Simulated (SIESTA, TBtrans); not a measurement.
# 9 atomic layers of GaAs(001), As-terminated, between Fe(100) leads (relaxed at zero bias, lead layers held): electron transport, part 2 of 3

Which level of theory is enough for the transmission of 9 atomic layers of GaAs(001), As-terminated, between Fe(100) leads (relaxed at zero bias, lead layers held)? The current runs along the third cell vector; the first and last atoms are layers of the leads.

SIESTA 5.4.2 and TBtrans 5.4.2; PBE, numerical atomic orbitals (DZP), PseudoDojo norm-conserving files converted to PSML; other levels are named step by step (the session's first sound run).

So far. Step 3 (One principal layer of the lead): SIESTA lists orbital radii in bohr. The longest on the lead's atoms, 6.58 bohr, is 3.48 Å, so two such orbitals overlap up to 6.96 Å; the nearest atoms of layers two apart are 10.11 Å apart. The projectors of the pseudopotentials let the Hamiltonian reach a little farther than the overlap. Step 4 (The junction at zero bias, case PBE, DZP, periodic): This run is periodic; the leads' self-energies come in only at the next step.

## (5) Transmission at zero bias, case PBE, DZP, periodic

This step: PBE, numerical atomic orbitals (DZP), PseudoDojo norm-conserving files converted to PSML; Hamiltonian of the periodic cell between leads' self-energies (TBtrans 5.4.2).

With the Hamiltonian fixed, the transmission follows on an energy grid along the real axis; no further self-consistency is needed.

File TBT.fdf:

```
TS.Voltage 0 eV
TBT.HS DEV.TSHS
%block TBT.k
  12 0 0 0.0
  0 12 0 0.0
  0 0 1 0.0
%endblock TBT.k
%block TBT.Contour.line
  from -1.02 eV to 1.02 eV
  delta 0.04 eV
  method mid-rule
%endblock TBT.Contour.line
TBT.T.Bulk true
TBT.DOS.Gf true
TBT.T.Eig 0
TBT.Elecs.Eta 0.0001 eV
%include DEV.fdf
```

Launch:

```bash
OMP_NUM_THREADS=1 mpirun -n 4 tbtrans TBT.fdf > periodic.tbt0.out
```

Elapsed: 32 min, on 4 MPI ranks of Arm Neoverse V2, shared host; peak memory 0.35 GiB.

This step gave:

- transmission of spin up: 0.1260
- transmission of spin down: 0.05950
- open channels, spin up: 4.037
- open channels, spin down: 1.735
- conductance: 0.09851 G₀
- conductance per area: 4.77e13 S/m²

Each spin. Transmission against energy, zero at the Fermi level:

| energy (eV) | up | down |
| --- | --- | --- |
| -1.000 | 0.0738 | 0.00758 |
| -0.960 | 0.0844 | 0.00629 |
| -0.920 | 0.133 | 0.00639 |
| -0.880 | 0.103 | 0.00635 |
| -0.840 | 0.103 | 0.00848 |
| -0.800 | 0.110 | 0.00577 |
| -0.720 | 0.116 | 0.00590 |
| -0.680 | 0.119 | 0.00700 |
| -0.640 | 0.123 | 0.00873 |
| -0.560 | 0.119 | 0.0151 |
| -0.520 | 0.116 | 0.0170 |
| -0.440 | 0.117 | 0.0208 |
| -0.400 | 0.128 | 0.0229 |
| -0.360 | 0.132 | 0.0254 |
| -0.280 | 0.140 | 0.0436 |
| -0.240 | 0.135 | 0.0504 |
| -0.200 | 0.129 | 0.0567 |
| -0.120 | 0.121 | 0.0878 |
| -0.080 | 0.125 | 0.120 |
| -0.040 | 0.124 | 0.0493 |
| 0.000 | 0.126 | 0.0595 |
| 0.040 | 0.132 | 0.0635 |
| 0.080 | 0.129 | 0.137 |
| 0.120 | 0.127 | 0.131 |
| 0.200 | 0.146 | 0.134 |
| 0.240 | 0.158 | 0.117 |
| 0.280 | 0.146 | 0.112 |
| 0.360 | 0.151 | 0.0967 |
| 0.400 | 0.156 | 0.0569 |
| 0.440 | 0.162 | 0.0766 |
| 0.520 | 0.177 | 0.0552 |
| 0.560 | 0.195 | 0.0535 |
| 0.640 | 0.215 | 0.0499 |
| 0.680 | 0.239 | 0.0525 |
| 0.720 | 0.237 | 0.0346 |
| 0.800 | 0.254 | 0.0356 |
| 0.840 | 0.270 | 0.0674 |
| 0.880 | 0.279 | 0.0592 |
| 0.960 | 0.308 | 0.0775 |
| 1.000 | 0.325 | 0.129 |

At the mean Fermi level; k in fractions of b1, b2. Transmission by k, spin up, the first 40 of 74 rows:

| k1 | k2 | weight | t |
| --- | --- | --- | --- |
| -0.4167 | 0 | 0.01389 | 0.4671 |
| -0.3333 | 0 | 0.01389 | 0.4537 |
| -0.25 | 0 | 0.01389 | 0.2598 |
| -0.1667 | 0 | 0.01389 | 0.04166 |
| -0.08333 | 0 | 0.01389 | 0.8487 |
| 0 | 0 | 0.006944 | 1.016 |
| 0.5 | 0 | 0.006944 | 0.3825 |
| -0.4167 | 0.08333 | 0.01389 | 0.1314 |
| -0.3333 | 0.08333 | 0.01389 | 0.1948 |
| -0.25 | 0.08333 | 0.01389 | 0.1472 |
| -0.1667 | 0.08333 | 0.01389 | 0.05935 |
| -0.08333 | 0.08333 | 0.01389 | 0.6733 |
| 0 | 0.08333 | 0.01389 | 0.8478 |
| 0.08333 | 0.08333 | 0.01389 | 0.6733 |
| 0.1667 | 0.08333 | 0.01389 | 0.05935 |
| 0.25 | 0.08333 | 0.01389 | 0.1472 |
| 0.3333 | 0.08333 | 0.01389 | 0.1948 |
| 0.4167 | 0.08333 | 0.01389 | 0.1314 |
| 0.5 | 0.08333 | 0.01389 | 0.1019 |
| -0.4167 | 0.1667 | 0.01389 | 0.003456 |
| -0.3333 | 0.1667 | 0.01389 | 0.01091 |
| -0.25 | 0.1667 | 0.01389 | 0.02768 |
| -0.1667 | 0.1667 | 0.01389 | 0.05723 |
| -0.08333 | 0.1667 | 0.01389 | 0.06042 |
| 0 | 0.1667 | 0.01389 | 0.04036 |
| 0.08333 | 0.1667 | 0.01389 | 0.06042 |
| 0.1667 | 0.1667 | 0.01389 | 0.05723 |
| 0.25 | 0.1667 | 0.01389 | 0.02768 |
| 0.3333 | 0.1667 | 0.01389 | 0.01091 |
| 0.4167 | 0.1667 | 0.01389 | 0.003456 |
| 0.5 | 0.1667 | 0.01389 | 8.90e-4 |
| -0.4167 | 0.25 | 0.01389 | 0.003457 |
| -0.3333 | 0.25 | 0.01389 | 0.00264 |
| -0.25 | 0.25 | 0.01389 | 0.001879 |
| -0.1667 | 0.25 | 0.01389 | 0.02863 |
| -0.08333 | 0.25 | 0.01389 | 0.1437 |
| 0 | 0.25 | 0.01389 | 0.2529 |
| 0.08333 | 0.25 | 0.01389 | 0.1437 |
| 0.1667 | 0.25 | 0.01389 | 0.02863 |
| 0.25 | 0.25 | 0.01389 | 0.001879 |

Mulliken DOS an atom, spin up over height of the atomic layer and energy from the Fermi level.

Values in states/eV, 22 rows by 14 columns, each cell a mean:
```
0.14 0.11 0.12 0.14 0.09 0.08 0.08 0.08 0.09 0.14 0.12 0.11 0.14 0.15
0.15 0.12 0.12 0.13 0.08 0.07 0.07 0.07 0.08 0.13 0.12 0.12 0.14 0.16
0.16 0.14 0.16 0.13 0.08 0.06 0.06 0.06 0.08 0.13 0.16 0.14 0.15 0.16
0.18 0.17 0.20 0.13 0.08 0.06 0.06 0.06 0.08 0.12 0.15 0.16 0.17 0.17
0.16 0.14 0.12 0.11 0.07 0.05 0.05 0.05 0.07 0.13 0.18 0.17 0.17 0.17
0.16 0.13 0.11 0.10 0.06 0.05 0.04 0.05 0.07 0.11 0.14 0.16 0.17 0.18
0.16 0.14 0.10 0.10 0.06 0.04 0.04 0.04 0.06 0.10 0.11 0.15 0.16 0.18
0.20 0.20 0.17 0.11 0.06 0.04 0.04 0.04 0.06 0.11 0.16 0.19 0.19 0.21
0.27 0.27 0.24 0.13 0.06 0.04 0.04 0.04 0.06 0.13 0.25 0.28 0.25 0.30
0.30 0.21 0.15 0.11 0.06 0.04 0.03 0.04 0.06 0.11 0.16 0.22 0.28 0.38
0.42 0.23 0.14 0.11 0.06 0.04 0.03 0.04 0.06 0.11 0.14 0.23 0.37 0.56
0.54 0.28 0.15 0.11 0.06 0.04 0.03 0.04 0.06 0.11 0.15 0.28 0.48 0.70
0.67 0.35 0.18 0.12 0.06 0.04 0.04 0.04 0.06 0.12 0.18 0.36 0.61 0.81
0.73 0.39 0.18 0.12 0.06 0.04 0.04 0.04 0.06 0.12 0.18 0.39 0.67 0.80
0.81 0.43 0.17 0.12 0.06 0.04 0.04 0.04 0.06 0.12 0.17 0.44 0.76 0.82
0.86 0.47 0.17 0.12 0.06 0.04 0.04 0.04 0.06 0.12 0.17 0.48 0.83 0.85
0.89 0.51 0.17 0.12 0.06 0.04 0.04 0.04 0.06 0.12 0.16 0.53 0.88 0.80
0.93 0.56 0.17 0.12 0.06 0.04 0.04 0.04 0.06 0.12 0.17 0.58 0.93 0.82
1.07 0.63 0.17 0.12 0.07 0.04 0.04 0.04 0.06 0.12 0.17 0.64 1.04 0.89
1.15 0.68 0.17 0.13 0.07 0.04 0.05 0.04 0.07 0.13 0.17 0.69 1.11 1.00
1.66 0.83 0.18 0.15 0.08 0.04 0.05 0.04 0.08 0.14 0.17 0.80 1.48 1.49
2.10 1.09 0.17 0.13 0.08 0.04 0.05 0.04 0.07 0.12 0.16 1.01 1.88 2.39
```
Columns: height of the atomic layer (Å) from 9.19 to 28.4 (not evenly spaced); rows upwards: energy from the Fermi level (eV) from -1 to 1.

At the mean Fermi level; k in fractions of b1, b2. Transmission by k, spin down, the first 40 of 74 rows:

| k1 | k2 | weight | t |
| --- | --- | --- | --- |
| -0.4167 | 0 | 0.01389 | 0.08937 |
| -0.3333 | 0 | 0.01389 | 0.1136 |
| -0.25 | 0 | 0.01389 | 0.01615 |
| -0.1667 | 0 | 0.01389 | 0.03638 |
| -0.08333 | 0 | 0.01389 | 0.1803 |
| 0 | 0 | 0.006944 | 0.00271 |
| 0.5 | 0 | 0.006944 | 0.2302 |
| -0.4167 | 0.08333 | 0.01389 | 0.05748 |
| -0.3333 | 0.08333 | 0.01389 | 0.001565 |
| -0.25 | 0.08333 | 0.01389 | 0.003138 |
| -0.1667 | 0.08333 | 0.01389 | 0.005514 |
| -0.08333 | 0.08333 | 0.01389 | 0.5502 |
| 0 | 0.08333 | 0.01389 | 0.1926 |
| 0.08333 | 0.08333 | 0.01389 | 0.5502 |
| 0.1667 | 0.08333 | 0.01389 | 0.005514 |
| 0.25 | 0.08333 | 0.01389 | 0.003138 |
| 0.3333 | 0.08333 | 0.01389 | 0.001565 |
| 0.4167 | 0.08333 | 0.01389 | 0.05748 |
| 0.5 | 0.08333 | 0.01389 | 0.1394 |
| -0.4167 | 0.1667 | 0.01389 | 3.78e-5 |
| -0.3333 | 0.1667 | 0.01389 | 0.02213 |
| -0.25 | 0.1667 | 0.01389 | 0.004627 |
| -0.1667 | 0.1667 | 0.01389 | 4.83e-4 |
| -0.08333 | 0.1667 | 0.01389 | 0.005266 |
| 0 | 0.1667 | 0.01389 | 0.03405 |
| 0.08333 | 0.1667 | 0.01389 | 0.005266 |
| 0.1667 | 0.1667 | 0.01389 | 4.83e-4 |
| 0.25 | 0.1667 | 0.01389 | 0.004627 |
| 0.3333 | 0.1667 | 0.01389 | 0.02213 |
| 0.4167 | 0.1667 | 0.01389 | 3.78e-5 |
| 0.5 | 0.1667 | 0.01389 | 0.2739 |
| -0.4167 | 0.25 | 0.01389 | 0.001119 |
| -0.3333 | 0.25 | 0.01389 | 9.60e-4 |
| -0.25 | 0.25 | 0.01389 | 0.01008 |
| -0.1667 | 0.25 | 0.01389 | 0.004627 |
| -0.08333 | 0.25 | 0.01389 | 0.003085 |
| 0 | 0.25 | 0.01389 | 0.02387 |
| 0.08333 | 0.25 | 0.01389 | 0.003085 |
| 0.1667 | 0.25 | 0.01389 | 0.004627 |
| 0.25 | 0.25 | 0.01389 | 0.01008 |

Mulliken DOS an atom, spin down over height of the atomic layer and energy from the Fermi level.

Ten even steps from '_' (0.01 states/eV) to '@' (2.18 states/eV), each cell a mean:
```
::--__________________--::::
::--__________________--..::
..::__________________::....
__::__________________::__..
..**..________________--....
__::__________________++....
__--__________________--__..
..@@..________________--____
..%%..________________==__..
..++..____________....%%....
::@@....__________....%%::..
::##....__________....%%::..
::==__________________++::..
::::__________________::::..
::::__________________::::::
::::__________________::::::
::--__________________------
----__________________----==
----__________________----==
==--__________________--==++
==--__________________--==++
==--__________________--==++
```
Columns: height of the atomic layer (Å) from 9.19 to 28.4 (not evenly spaced); rows upwards: energy from the Fermi level (eV) from -1 to 1.

Each spin. Table of open channels of the lead by energy, zero at the Fermi level:

| energy (eV) | up | down |
| --- | --- | --- |
| -1.000 | 5.36 | 4.30 |
| -0.920 | 5.60 | 5.11 |
| -0.800 | 5.14 | 5.37 |
| -0.720 | 4.79 | 5.26 |
| -0.600 | 4.65 | 4.98 |
| -0.520 | 4.62 | 4.15 |
| -0.440 | 4.48 | 4.02 |
| -0.320 | 4.40 | 3.27 |
| -0.240 | 4.23 | 2.40 |
| -0.160 | 4.06 | 2.04 |
| -0.040 | 4.15 | 1.73 |
| 0.000 | 4.04 | 1.73 |
| 0.040 | 3.92 | 1.73 |
| 0.160 | 2.96 | 1.68 |
| 0.240 | 2.46 | 1.57 |
| 0.320 | 2.08 | 1.40 |
| 0.440 | 1.98 | 1.79 |
| 0.520 | 2.08 | 1.91 |
| 0.600 | 2.13 | 1.83 |
| 0.720 | 2.19 | 2.19 |
| 0.800 | 2.19 | 2.52 |
| 0.920 | 2.27 | 3.36 |
| 1.000 | 2.27 | 3.75 |

Each spin; device region. Density of states against energy, zero at the Fermi level; read off at these points; values in states/eV:

| energy (eV) | up | down |
| --- | --- | --- |
| -1.000 | 17.2 | 9.59 |
| -0.960 | 19.0 | 9.03 |
| -0.920 | 16.1 | 9.32 |
| -0.880 | 12.8 | 9.71 |
| -0.800 | 10.2 | 9.98 |
| -0.720 | 10.4 | 8.91 |
| -0.640 | 8.50 | 8.70 |
| -0.600 | 8.50 | 8.30 |
| -0.520 | 8.00 | 7.17 |
| -0.440 | 7.91 | 6.51 |
| -0.360 | 7.48 | 6.23 |
| -0.320 | 7.44 | 6.21 |
| -0.240 | 6.83 | 5.15 |
| -0.160 | 6.82 | 8.72 |
| -0.120 | 6.10 | 9.16 |
| -0.040 | 5.14 | 14.2 |
| 0.000 | 4.80 | 9.65 |
| 0.040 | 4.43 | 10.4 |
| 0.120 | 3.53 | 12.0 |
| 0.160 | 3.48 | 6.11 |
| 0.240 | 3.90 | 7.01 |
| 0.320 | 2.60 | 5.14 |
| 0.360 | 2.28 | 6.66 |
| 0.440 | 2.30 | 4.13 |
| 0.520 | 2.11 | 3.89 |
| 0.600 | 2.13 | 11.8 |
| 0.640 | 2.22 | 3.40 |
| 0.720 | 2.30 | 4.56 |
| 0.800 | 2.29 | 4.51 |
| 0.880 | 2.22 | 6.30 |
| 0.920 | 2.22 | 7.30 |
| 1.000 | 2.27 | 7.87 |

The conductance is 0.0985 G0. By hand: With G0 = 2e²/h = 77.48 µS, G = 0.0985 × 77.48 µS = 7.63 µS, a resistance of 131 kΩ a cell. Per area that is a resistance of 0.0210 Ω µm².

(Part 2 of 3 ends here.)

[Logs are printed without paths, hosts, clocks, repeated set-up lines and the standing remarks that a program may print on its own settings, such as how far it seeks lower states.]

[Hosts, paths, dates, database ids (printed as entryN), source tags and the programs' standing remarks are cut or masked in the printed files.]
